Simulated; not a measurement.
# Cs on Au(111): change of the work function, part 2 of 4

How does one ordered layer of Cs (fcc site) change the work function of Au(111), and what dipole does each adsorbate carry?

Plane-wave DFT, PBE, built-in PAW.

So far, work function, upper face (eV): step 2 (the clean slab) 5.16.

**3. The covered slab**

System of this step: Cs/Au(111). The cell holds 17 atoms: 16 Au and 1 Cs. Its edges and angles: a = 5.770 Å, b = 5.770 Å, c = 28.918 Å, α = 90.0°, β = 90.0°, γ = 60.0°. Vacuum lies along c.

The clean slab as it ended is repeated in the plane and the adsorbate is set on one face; the cell's size fixes the coverage, and the k-mesh shrinks with it to keep the sampling density about even. Adsorbate and upper layers relax, since the dipole depends on the height.

input.yaml

```yaml
crystal:
  lattice:
    - [5.7699913344, 0.0, 0.0]
    - [2.8849956672, 4.9969590752, 0.0]
    - [0.0, 0.0, 28.9177893415]
  atoms:
    - { symbol: Au, position: [0.0, 0.0, 0.3112271099] }
    - { symbol: Au, position: [0.1666666667, 0.1666666667, 0.3926852417] }
    - { symbol: Au, position: [0.3333333333, 0.3333333333, 0.4769588197] }
    - { symbol: Au, position: [0.0, 0.0, 0.5633933222] }
    - { symbol: Au, position: [0.0, 0.5, 0.3112271099] }
    - { symbol: Au, position: [0.1666666667, 0.6666666667, 0.3926852417] }
    - { symbol: Au, position: [0.3333333333, 0.8333333333, 0.4769588197] }
    - { symbol: Au, position: [0.0, 0.5, 0.5633933222] }
    - { symbol: Au, position: [0.5, 0.0, 0.3112271099] }
    - { symbol: Au, position: [0.6666666667, 0.1666666667, 0.3926852417] }
    - { symbol: Au, position: [0.8333333333, 0.3333333333, 0.4769588197] }
    - { symbol: Au, position: [0.5, 0.0, 0.5633933222] }
    - { symbol: Au, position: [0.5, 0.5, 0.3112271099] }
    - { symbol: Au, position: [0.6666666667, 0.6666666667, 0.3926852417] }
    - { symbol: Au, position: [0.8333333333, 0.8333333333, 0.4769588197] }
    - { symbol: Au, position: [0.5, 0.5, 0.5633933222] }
    - { symbol: Cs, position: [0.1666666667, 0.1666666667, 0.6887728901] }
kpoints:
  mp_grid: { grid: [6, 6, 1] }
hamiltonian:
  xc: pbe
scf:
  occupations: { method: fermi_dirac, width: 0.1 }
  convergence: { dr2_threshold: 1.0e-08 }
efield:
  axis: 3
  dipole_correction: true
  ramp_position: 0.97
  ramp_width: 0.06
relax:
  f_tol: 0.02
  max_steps: 60
  constraints: [{ sites: [0, 1, 4, 5, 8, 9, 12, 13] }]
output:
  bader: true
  dos: { projected: true, e_range: [-8, 4] }
  write_potential: true
  write_density: true
  volumetric_format: npy
  elf: true
```

Launch:

```
dft run input.yaml --threads 4 --pin off --max-ram 6144MiB --backend cpu --events-out ev --progress --plain --runs-dir out
```

Numbers of over 12 decimals in the logs are rounded to 6 here.

Log:

```text
[...]
Crystal: 17 atoms, lattice volume = 833.770 Å³
Basis set: ecut = 420 eV, 16393 PW (Γ), exchange–correlation on 80×80×400 points (8 copies of the dense FFT grid, shifted against one another)
Bands: 188, of which v1, the nominal top of the filled ones, is band 157 counted from 1 (156 counted from 0)
Symmetry: 6 space group operations
[...]
k-points: 7 of 36 (time reversal used)
[...]
SCF iter   1: F=—  HF=-216058.563199 eV  |F-HF|=—  |Δ(HF+E_count)|=         —  Δρ=2.84e-3  dr2=2.22e0  ethr=1.77e-3  p=0.472 e·Å  D=1.02e-1 V/Å  ΔV_dip=-2.96 eV  dr2_dipole=2.50e-1  V_vac-E_F(+/−)=1.68/4.64 eV  ⟨swp⟩=7.0  Hψ=5401  notcnv=0  defer=58
[...]
SCF iter  11: F=-216058.496630 eV  HF=-216058.496630 eV  |F-HF|=4.31e-9  |Δ(HF+E_count)|=   1.69e-8  Δρ=4.22e-7  dr2=7.71e-9  ethr=3.19e-12  p=0.485 e·Å  D=1.05e-1 V/Å  ΔV_dip=-3.04 eV  dr2_dipole=6.45e-10  V_vac-E_F(+/−)=2.08/5.12 eV  ⟨swp⟩=16.6  Hψ=9987  notcnv=0
SCF 1 converged in 11 iterations: F = -216058.496630 eV  dr2 = 7.71e-9
[...]
relax step   1: F+E_penalty+E_count = -216058.49662982 eV  Δ(F+E_penalty+E_count) = +0.000e0 eV  max|allowed force component| = 5.690e-1 eV/Å  Δτ_max = 0.0000 Å  (11 SCF iters, accepted)
[...]
SCF iter  10: F=-216058.558350 eV  HF=-216058.558350 eV  |F-HF|=1.14e-9  |Δ(HF+E_count)|=   1.07e-8  Δρ=3.31e-7  dr2=2.85e-9  ethr=3.19e-12  p=0.494 e·Å  D=1.07e-1 V/Å  ΔV_dip=-3.10 eV  dr2_dipole=3.59e-11  V_vac-E_F(+/−)=2.04/5.14 eV  ⟨swp⟩=14.1  Hψ=8967  notcnv=0
SCF 2 converged in 10 iterations: F = -216058.558350 eV  dr2 = 2.85e-9
relax step   2: F+E_penalty+E_count = -216058.55835041 eV  Δ(F+E_penalty+E_count) = -6.172e-2 eV  max|allowed force component| = 5.602e-1 eV/Å  Δτ_max = 0.0910 Å  (10 SCF iters, accepted)
SCF iter   1: F=—  HF=-216058.673768 eV  |F-HF|=—  |Δ(HF+E_count)|=         —  Δρ=1.23e-3  dr2=2.15e-2  ethr=1.99e-4  p=0.494 e·Å  D=1.07e-1 V/Å  ΔV_dip=-3.10 eV  dr2_dipole=6.44e-3  V_vac-E_F(+/−)=2.05/5.15 eV  ⟨swp⟩=4.9  Hψ=3054  notcnv=0  defer=85
[...]
SCF iter  10: F=-216058.670581 eV  HF=-216058.670581 eV  |F-HF|=1.66e-9  |Δ(HF+E_count)|=   8.24e-9  Δρ=3.54e-7  dr2=2.86e-9  ethr=3.19e-12  p=0.515 e·Å  D=1.12e-1 V/Å  ΔV_dip=-3.23 eV  dr2_dipole=8.42e-11  V_vac-E_F(+/−)=1.92/5.16 eV  ⟨swp⟩=13.9  Hψ=9033  notcnv=0
SCF 3 converged in 10 iterations: F = -216058.670581 eV  dr2 = 2.86e-9
relax step   3: F+E_penalty+E_count = -216058.67058054 eV  Δ(F+E_penalty+E_count) = -1.122e-1 eV  max|allowed force component| = 4.173e-1 eV/Å  Δτ_max = 0.1941 Å  (10 SCF iters, accepted)
[...]
relax step   4: F+E_penalty+E_count = -216058.73186391 eV  Δ(F+E_penalty+E_count) = -6.128e-2 eV  max|allowed force component| = 1.413e-1 eV/Å  Δτ_max = 0.1973 Å  (10 SCF iters, accepted)
[...]
relax step   5: F+E_penalty+E_count = -216058.74467186 eV  Δ(F+E_penalty+E_count) = -1.281e-2 eV  max|allowed force component| = 4.389e-2 eV/Å  Δτ_max = 0.1048 Å  (10 SCF iters, accepted)
SCF iter   1: F=—  HF=-216058.745602 eV  |F-HF|=—  |Δ(HF+E_count)|=         —  Δρ=2.23e-4  dr2=6.14e-4  ethr=2.40e-6  p=0.549 e·Å  D=1.19e-1 V/Å  ΔV_dip=-3.45 eV  dr2_dipole=1.26e-4  V_vac-E_F(+/−)=1.71/5.16 eV  ⟨swp⟩=3.0  Hψ=2387  notcnv=0  defer=99
[...]
SCF iter   8: F=-216058.745254 eV  HF=-216058.745254 eV  |F-HF|=1.40e-9  |Δ(HF+E_count)|=   6.11e-9  Δρ=2.04e-7  dr2=1.71e-9  ethr=3.19e-12  p=0.552 e·Å  D=1.20e-1 V/Å  ΔV_dip=-3.46 eV  dr2_dipole=7.95e-12  V_vac-E_F(+/−)=1.69/5.16 eV  ⟨swp⟩=8.4  Hψ=7675  notcnv=0
SCF 6 converged in 8 iterations: F = -216058.745254 eV  dr2 = 1.71e-9
[...]
relax step   6: F+E_penalty+E_count = -216058.74525370 eV  Δ(F+E_penalty+E_count) = -5.818e-4 eV  max|allowed force component| = 4.343e-3 eV/Å  Δτ_max = 0.0232 Å  (8 SCF iters, accepted)
NSCF: frozen V_eff on 7 k-points
[...]
WARN: The output density's exchange-correlation potential varies sharply where the density is thin. Do not read a vacuum level from v_tot or v_xc, or from such a field of the output density. On a cell that repeats whose density bears no net charge and no dipole along the vacuum's axis use v_es (v_loc + v_h of the components); under efield.dipole_correction with no amplitude use v_es + v_field, which holds any externa [...]
SCF converged after 8 iterations
Free energy (F): -216058.745254 eV
[...]
Internal energy: -216058.432959 eV  (E = F + TS)
E sigma→0 (E₀):  -216058.589106 eV
Entropy (-TS):   -0.312295 eV (-18.370 meV/atom)
Fermi energy:    5.108850 eV
Dipole field:    D = 0.119720 V/Å  (p = 0.551633 e·Å, saw-weighted, corrected)
Work function:   Φ+ = 1.6937 eV   Φ− = 5.1559 eV
[...]
--- Forces (eV/Å), atoms counted from 1 ---
  atom   1  Au     0.00793859     0.00458335    -0.49589158
  atom   2  Au     0.00000000     0.00000000     0.51100288
  atom   3  Au    -0.00034073    -0.00019672    -0.00193290
  atom   4  Au     0.00154107     0.00088974     0.00159046
  atom   5  Au    -0.00000000    -0.00916670    -0.49589158
  atom   6  Au     0.03394160    -0.01959619     0.49451791
  atom   7  Au    -0.00000000     0.00039344    -0.00193290
  atom   8  Au     0.00000000    -0.00177948     0.00159046
  atom   9  Au    -0.00793859     0.00458335    -0.49589158
  atom  10  Au     0.00000000     0.03919238     0.49451791
  atom  11  Au     0.00034073    -0.00019672    -0.00193290
  atom  12  Au    -0.00154107     0.00088974     0.00159046
  atom  13  Au    -0.00000000     0.00000000    -0.50439762
  atom  14  Au    -0.03394160    -0.01959619     0.49451791
  atom  15  Au    -0.00000000    -0.00000000     0.00230341
  atom  16  Au     0.00000000    -0.00000000     0.00054062
  atom  17  Cs    -0.00000000     0.00000000    -0.00434307
  max |Σ_I F_I| component: 4.21e-5 eV/Å
--- Band table (eV; the first three rows and the last of 7) ---
  k-point 0: bands = [... 153 lower, 5.0683, 5.0760, 5.0760, 5.3741, 5.9824, 6.0147, 6.0147, 6.3106, ... 27 higher]
  k-point 1: bands = [... 153 lower, 4.1977, 5.0939, 5.1039, 5.1140, 5.3634, 5.5881, 5.6348, 5.7338, ... 27 higher]
  k-point 2: bands = [... 153 lower, 4.1393, 4.6122, 5.1110, 5.1125, 5.5892, 5.6028, 5.6897, 6.2299, ... 27 higher]
  k-point 6: bands = [... 153 lower, 2.9867, 3.9145, 3.9277, 4.0102, 5.7689, 5.8240, 5.8668, 6.6565, ... 27 higher]
--- Relaxed structure (6 steps of the walk, 6 accepted, 0 SCFs on fresh bases) ---
  F+E_penalty+E_count = -216058.74525370 eV   max|allowed force component| = 4.343e-3 eV/Å
  atoms:
    - { symbol: Au, position: [-1.795949010449182e-17, -1.7959490104491818e-17, 0.3112271099] }
    - { symbol: Au, position: [0.166667, 0.166667, 0.3926852417] }
    - { symbol: Au, position: [0.333820, 0.333820, 0.477731] }
    - { symbol: Au, position: [-0.00130273, -0.00130273, 0.564572] }
    - { symbol: Au, position: [2.7755575615628914e-17, 0.500000, 0.3112271099] }
    - { symbol: Au, position: [0.166667, 0.666667, 0.3926852417] }
    - { symbol: Au, position: [0.333820, 0.832359, 0.477731] }
    - { symbol: Au, position: [-0.00130273, 0.502605, 0.564572] }
    - { symbol: Au, position: [0.500000, -1.7959490104491818e-17, 0.3112271099] }
    - { symbol: Au, position: [0.666667, 0.166667, 0.3926852417] }
    - { symbol: Au, position: [0.832359, 0.333820, 0.477731] }
    - { symbol: Au, position: [0.502605, -0.00130273, 0.564572] }
    - { symbol: Au, position: [0.500000, 0.500000, 0.3112271099] }
    - { symbol: Au, position: [0.666667, 0.666667, 0.3926852417] }
    - { symbol: Au, position: [0.833333, 0.833333, 0.476378] }
    - { symbol: Au, position: [0.500000, 0.500000, 0.570247] }
    - { symbol: Cs, position: [0.166667, 0.166667, 0.669391] }
--- Bader charges: 17 sites ---
  site symbol  charge [e]  shift [e]
     0     Au     -0.0249     0.0000
     1     Au      0.0327     0.0000
     2     Au      0.0014     0.0000
     3     Au     -0.1557     0.0000
     4     Au     -0.0248     0.0000
     5     Au      0.0326     0.0000
     6     Au      0.0014     0.0000
     7     Au     -0.1557     0.0000
     8     Au     -0.0249     0.0000
     9     Au      0.0326     0.0000
    10     Au      0.0014     0.0000
    11     Au     -0.1557     0.0000
    12     Au     -0.0251     0.0000
    13     Au      0.0326     0.0000
    14     Au     -0.0053     0.0000
    15     Au     -0.1803     0.0000
    16     Cs      0.6175     0.0000
  estimated error of the sums over rays = 4.7e-4 e
```

Wall time 3.2 min (4 threads of Arm Neoverse V2, shared host); peak memory 3.6 GiB.

Step by step:

| step | energy less that of the first step (eV) | largest force component (eV/Å) |
| --- | --- | --- |
| 1 | 0.0000 | 0.5690 |
| 2 | -0.0617 | 0.5602 |
| 3 | -0.1740 | 0.4173 |
| 4 | -0.2352 | 0.1413 |
| 5 | -0.2480 | 0.0439 |
| 6 | -0.2486 | 0.0043 |

The run keeps the 6 symmetry operations that it works with, so distortions that break them were not tested.

The atoms that moved most (Å):

| atom | dx | dy | dz | length |
| --- | --- | --- | --- | --- |
| Cs17 | 0.000 | 0.000 | -0.560 | 0.560 |
| Au16 | 0.000 | 0.000 | 0.198 | 0.198 |
| Au4 | -0.011 | -0.007 | 0.034 | 0.036 |
| Au12 | 0.011 | -0.007 | 0.034 | 0.036 |
| Au8 | 0.000 | 0.013 | 0.034 | 0.036 |
| Au11 | -0.004 | 0.002 | 0.022 | 0.023 |
| Au3 | 0.004 | 0.002 | 0.022 | 0.023 |
| Au7 | 0.000 | -0.005 | 0.022 | 0.023 |

This step gave:

```yaml
energy_at_zero_smearing: -216058.5891 eV
work_function_upper_face: 1.694 eV
work_function_lower_face: 5.156 eV
dipole_along_the_normal: 0.5516 e·Å
step_between_the_vacuum_levels: -3.462 eV
```

Running mean over 2.356 Å of the planar mean; the ramp of the sawtooth is left out. The electron's electrostatic potential energy less the Fermi level by z:

| z (Å) | electron's electrostatic potential energy less the Fermi level (eV) |
| --- | --- |
| 4 | 5.16 |
| 5 | 5.15 |
| 6 | 5.09 |
| 7 | 4.08 |
| 8 | -3.40 |
| 9 | -8.24 |
| 10 | -8.61 |
| 11 | -8.69 |
| 12 | -8.17 |
| 13 | -7.98 |
| 14 | -8.38 |
| 15 | -6.78 |
| 16 | -8.00 |
| 17 | -6.71 |
| 18 | -0.712 |
| 19 | -1.00 |
| 20 | -1.37 |
| 21 | 0.301 |
| 22 | 1.33 |
| 23 | 1.57 |
| 24 | 1.65 |
| 25 | 1.68 |

The density of states has structure finer than the step of the table below, so its rows give means over 0.25 eV, whole bins alone (the curve runs from -8 to 1.98 eV). Peaks (eV: height): -4.690: 55.9, -4.150: 59.3, -4.030: 63.8, -3.520: 59.7, -3.010: 58.7, -2.260: 58.9, -2.050: 54.6.

The density of states by energy, zero at the Fermi level; means over each step:

| energy (eV) | density of states (states/eV a cell) |
| --- | --- |
| -7.75 | 2.85 |
| -7.50 | 2.12 |
| -7.25 | 3.17 |
| -7.00 | 4.03 |
| -6.75 | 9.57 |
| -6.50 | 15.5 |
| -6.25 | 19.4 |
| -6.00 | 34.5 |
| -5.75 | 26.3 |
| -5.50 | 18.6 |
| -5.25 | 26.7 |
| -5.00 | 26.6 |
| -4.75 | 35.4 |
| -4.50 | 33.3 |
| -4.25 | 46.0 |
| -4.00 | 42.9 |
| -3.75 | 32.2 |
| -3.50 | 39.3 |
| -3.25 | 34.6 |
| -3.00 | 37.3 |
| -2.75 | 45.6 |
| -2.50 | 31.3 |
| -2.25 | 42.2 |
| -2.00 | 39.4 |
| -1.75 | 17.2 |
| -1.50 | 6.44 |
| -1.25 | 6.13 |
| -1.00 | 6.61 |
| -0.75 | 3.26 |
| -0.50 | 3.38 |
| -0.25 | 3.26 |
| 0.00 | 11.2 |
| 0.25 | 4.53 |
| 0.50 | 7.14 |
| 0.75 | 7.32 |
| 1.00 | 4.34 |
| 1.25 | 4.17 |
| 1.50 | 11.9 |
| 1.75 | 11.4 |

Projected DOS per atom over height of the atomic layer and energy from the Fermi level. Layers: Au4 Au4 Au4 Au4 Cs from below.

Ten even steps from '0' (0.01 states/eV) to '9' (3.29 states/eV), each cell a mean:
```
00001
00000
00002
00001
11101
00000
10010
11100
56530
77660
85690
64680
74470
98790
57760
44650
34440
47540
24310
12100
00000
00000
```
Columns: height of the atomic layer (Å) from 9 to 19.4 (not evenly spaced); rows upwards: energy from the Fermi level (eV) from -7.96 to 1.95.

ELF in the ca plane at fractional y = 0.167, with atoms of Au and Cs within 0.2 Å of it. It is the smooth field of the valence electrons, not physical close to the nuclei.

Ten even steps from '0' (0.01) to '9' (0.88), each cell a mean:
```
21122221234442223444321037888630000011100000
21122221234442223444321002443200000011100000
22244432223332112333221000000000000111100000
22466642222221111222221100000000001111100000
22568753222211111222211100000000011111100000
22467653222221111222211100000000011111100000
22355542222222112222221100000000001111100000
21233321223432123343321000121000000111100000
21122211234443223444321014676410000011100000
21233321223432122343321169999741000001100000
22355542222222112222210499899973000001100000
22467653222221111222211796138984100001100000
22568753212211111222211794018984100001100000
22466642222221111222211698569974100001100000
22244432223332112333220389999862000001100000
```
Columns run along c (16.0 Å, from fractional 0.34 to 0.90 of the cell), rows up along a (5.8 Å). Atoms in or near the plane, at fractional coordinates: Au at (0.39, 0.17), Au at (0.39, 0.67), Cs at (0.67, 0.17).

Electrostatic potential energy in the ca plane at fractional y = 0.167, with atoms of Au and Cs within 0.2 Å of it. With pseudopotentials it is smooth inside the atoms' cores, unlike the true potential.

Ten even steps from '0' (-39 eV) to '9' (9 eV), each cell a mean:
```
89988899985458997546899988778999999999999999
89988899985458998546899999999999999999999999
99854479987679998778999999999999999999999999
98400038999899999999999999999999999999999999
98200017999999999999999999999999999999999999
98300027999999999999999999999999999999999999
98621258998889999888999999999999999999999999
89877789986568998657899999999999999999999999
89998999975358997546899998888999999999999999
89877789986568998657899986567899999999999999
98621258998889999888999853334789999999999999
98300017999999999999999743443589999999999999
97200017999999999999999644443589999999999999
98400038999899999999999743433689999999999999
99854579987779998778999875446899999999999999
```
Columns run along c (16.0 Å, from fractional 0.34 to 0.90 of the cell; values clipped at the 3rd and 97th percentile), rows up along a (5.8 Å). Atoms in or near the plane, at fractional coordinates: Au at (0.39, 0.17), Au at (0.39, 0.67), Cs at (0.67, 0.17).

Valence density in the ca plane at fractional y = 0.167, with atoms of Au and Cs within 0.2 Å of it. It is the smooth field of the valence electrons, not physical close to the nuclei.

Ten steps, logarithmic in the rise over the least value, from '0' (0 e/Å³) to '9' (13 e/Å³), each cell a mean:
```
22222221234543223554311012221100000000000000
22222221235543223554310000000000000000000000
22345532223432112343210000000000000000000000
22578863222221111222110000000000000000000000
23699974211211111121110000000000000000000000
23689973212221111222110000000000000000000000
22467742223322112333210000000000000000000000
22234322234542223454210000000000000000000000
22122221235543223554310001111000000000000000
22234322234543223444211123332100000000000000
22467742223322112332211234444210000000000000
23689973212221111222111244334320000000000000
23699974211211111121111344134320000000000000
22578863222221111222111244444310000000000000
22345532223432112343211134443210000000000000
```
Columns run along c (16.0 Å, from fractional 0.34 to 0.90 of the cell), rows up along a (5.8 Å). Atoms in or near the plane, at fractional coordinates: Au at (0.39, 0.17), Au at (0.39, 0.67), Cs at (0.67, 0.17).

The relaxation took 6 steps and lowered the energy by 0.25 eV; the largest force on the free atoms ends at 0.0043 eV/Å.

By hand: a sheet of dipoles makes a step −p/(ε₀A) in the electron's potential. With e/ε₀ = 180.95 V·Å, p = 0.5516 e·Å and A = 28.83 Å², that is −180.95 × (0.5516) / 28.83 = -3.462 eV, and the two vacuum levels of the run differ by -3.462 eV.

The covered face has 1.69 eV, -3.47 eV against the clean one; the bare back face has moved by +0.07 eV, a measure of how thin the slab is.

**4. Work function against coverage**

This step: plane-wave DFT, PBE, built-in PAW; work function against coverage.

The runs are now put side by side.

Numbers from this step:

* work function of the clean face: 5.161 eV
* largest change of the work function: -3.467 eV

Work function of the covered face against coverage:

| coverage (adsorbates/nm²) | work function of the covered face (eV) |
| --- | --- |
| 0.00 | 5.16 |
| 3.47 | 1.69 |

The dipole per adsorbate comes from the change of the cell's dipole. Coverage, by row:

| coverage (1/nm²) | coverage (ML) | work function (eV) | change (eV) | dipole per adsorbate, positive end outwards (debye) | mean height of the added atoms over the highest substrate atom (Å) |
| --- | --- | --- | --- | --- | --- |
| 3.468 | 0.25 | 1.694 | -3.467 | 2.704 | 2.867 |

(Part 2 of 4 ends here.)

[Logs are printed without paths, hosts, clocks, repeated set-up lines and the standing remarks that a program may print on its own settings, such as how far it seeks lower states.]

[Hosts, paths, dates, database ids (printed as entryN), source tags and the programs' standing remarks are cut or masked in the printed files.]

[Maps of the electrostatic potential energy from the program leave out the sawtooth potential of an applied field or a dipole correction, so their vacuum need not be flat; planar profiles and work functions include it.]

[The density of states shown here was stored with 400 of the rows of the run's finer table, so its peaks can read low, often by over a quarter, or be missed, and its means over a window can be off by a tenth or more.]
